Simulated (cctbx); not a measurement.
# X-rays or neutrons for the lightest atoms?

Cell a = 3.2520 Å, b = 3.5090 Å, c = 11.6450 Å, α = 90.00°, β = 90.00°, γ = 90.00°; space group Immm (no. 71); content Zn4 Cu2 O6. The heavier atoms are placed; O is still missing.

Simulated single-crystal data (cctbx): Ga Kα, λ = 1.3414 Å, to d = 0.83 Å, 50 % of the full sphere, strongest reflection 70000 counts, noise from counting, a 1.5 % proportional error and a noise floor of 4 counts (s.d.); no absorption.

Refinement without O (map in e/Å³):

```text
Rint 0.010, 83 unique reflections to 0.83 A
cycle     R1     wR2    GooF  max shift (A)
   1  0.2331  0.5185  34.225   0.03829
   2  0.2154  0.4391  28.988   0.00004
final R1 0.2154 wR2 0.4391 GooF 28.988  parameters 3  data/parameter 27.7
atom        x        y        z      Ueq    occ   su(xyz)  su(Uiso or U11)
Zn1    0.50000  0.00000  0.85921   0.0062  1.000  0.00079  0.0039
Cu1    0.00000  0.50000  0.00000   0.0064  1.000  0.00000  0.0043
difference map: max 16.57 min -5.09 rms 1.97
Q1    0.0000  0.5000  0.1540    4   16.74  1.79 A from Cu1
Q2    0.0000  0.0000  0.0000    2   14.82  1.75 A from Cu1
Q3    0.0000  0.5000  0.3519    4   11.98  0.09 A from Zn1
Q4    0.0000  0.5000  0.0000    2    6.59  0.00 A from Cu1
Q5    0.2064  0.2484  0.2050   16    1.94  1.49 A from Zn1
Q6    0.0000  0.5000  0.5000    2    1.92  1.64 A from Zn1
Q7    0.1906  0.2768  0.5000    8    1.74  1.40 A from Cu1
Q8    0.2556  0.2273  0.3831   16    1.26  1.30 A from Zn1
```

Simulated single-crystal data (cctbx): neutrons of λ = 0.95 Å, to d = 0.7 Å, 50 % of the full sphere, strongest reflection 5000 counts, noise from counting, a 1.5 % proportional error and a noise floor of 4 counts (s.d.); no absorption.

Refinement without O (map in fm/Å³; only maxima are listed):

```text
Rint 0.030, 131 unique reflections to 0.70 A
cycle     R1     wR2    GooF  max shift (A)
   1  0.8157  0.9773  29.372   0.32094
   8  0.6915  0.9279  27.887   0.01605
final R1 0.6825 wR2 0.9264 GooF 27.842  parameters 3  data/parameter 43.7
atom        x        y        z      Ueq    occ   su(xyz)  su(Uiso or U11)
Zn1    0.50000  0.00000  0.89300   0.0001  1.000  0.00405  0.0094
Cu1    0.00000  0.50000  0.00000   0.0326  1.000  0.00000  0.0199
difference map: max 93.03 min -29.41 rms 7.42
Q1    0.0000  0.5000  0.4035    4   93.06  0.12 A from Zn1
Q2    0.0000  0.5000  0.2438    4   50.03  1.74 A from Zn1
Q3    0.0000  0.5000  0.1074    4   46.32  1.25 A from Cu1
Q4    0.0000  0.0000  0.2493    4   30.29  2.32 A from Zn1
Q5    0.0000  0.0000  0.4169    4   28.49  1.78 A from Zn1
Q6    0.0000  0.0000  0.0000    2   28.19  1.75 A from Cu1
Q7    0.0000  0.3514  0.5000    4   12.87  1.35 A from Zn1
Q8    0.0000  0.1417  0.5000    4    8.91  1.70 A from Cu1
```

**Question.** Where is O, and which data fix it better?

O sits at (0, 0, 0) and (1/2, 0, 0.6534). Adding it takes R1 from 0.215 to 0.005 with X-rays and from 0.682 to 0.014 with neutrons. Its largest coordinate s.u. is 0.00010 with X-rays and 0.00006 with neutrons, so neutrons fix it better in these data. In the X-ray map Q1 and Q2 mark it. In the neutron map Q6 marks it.

Final neutron refinement:

```text
Rint 0.030, 131 unique reflections to 0.70 A
cycle     R1     wR2    GooF  max shift (A)
   1  0.0444  0.0954   2.902   0.01582
   2  0.0144  0.0295   0.899   0.00000
final R1 0.0144 wR2 0.0295 GooF 0.899  parameters 6  data/parameter 21.8
atom        x        y        z      Ueq    occ   su(xyz)  su(Uiso or U11)
Zn1    0.50000  0.00000  0.85845   0.0164  1.000  0.00005  0.0002
Cu1    0.00000  0.50000  0.00000   0.0167  1.000  0.00000  0.0002
O1     0.00000  0.00000  0.00000   0.0193  1.000  0.00000  0.0002
O2     0.50000  0.00000  0.65344   0.0185  1.000  0.00006  0.0002
difference map: max 0.29 min -0.43 rms 0.08
Q1    0.2152  0.1694  0.5000    8    0.29  1.10 A from Cu1
Q2    0.0000  0.5000  0.5000    2    0.27  1.63 A from O1
Q3    0.0000  0.3903  0.1904    8    0.24  0.58 A from O2
Q4    0.0000  0.1494  0.1230    8    0.20  1.28 A from O2
Q5    0.1400  0.0000  0.4569    8    0.20  1.27 A from Cu1
Q6    0.0000  0.0000  0.3013    4    0.20  1.71 A from O2
```

The model is made up (kin elements in a known structure type, no relaxation), so it says nothing on whether the phase exists.

Wall times in the study that this comes from, which may hold more runs than are used here (cctbx, Zn2CuO3), all on 1 thread of Arm Neoverse N1, shared host:

| run | runs | wall time |
| --- | --- | --- |
| simulated reflections | 2 | 0.35 to 0.36 s each |
| refinement | 4 | 0.48 to 0.77 s each |

[Middle refinement cycles are left out of these outputs.]

[Logs are printed without paths, hosts, clocks, repeated set-up lines and the standing remarks that a program may print on its own settings, such as how far it seeks lower states.]
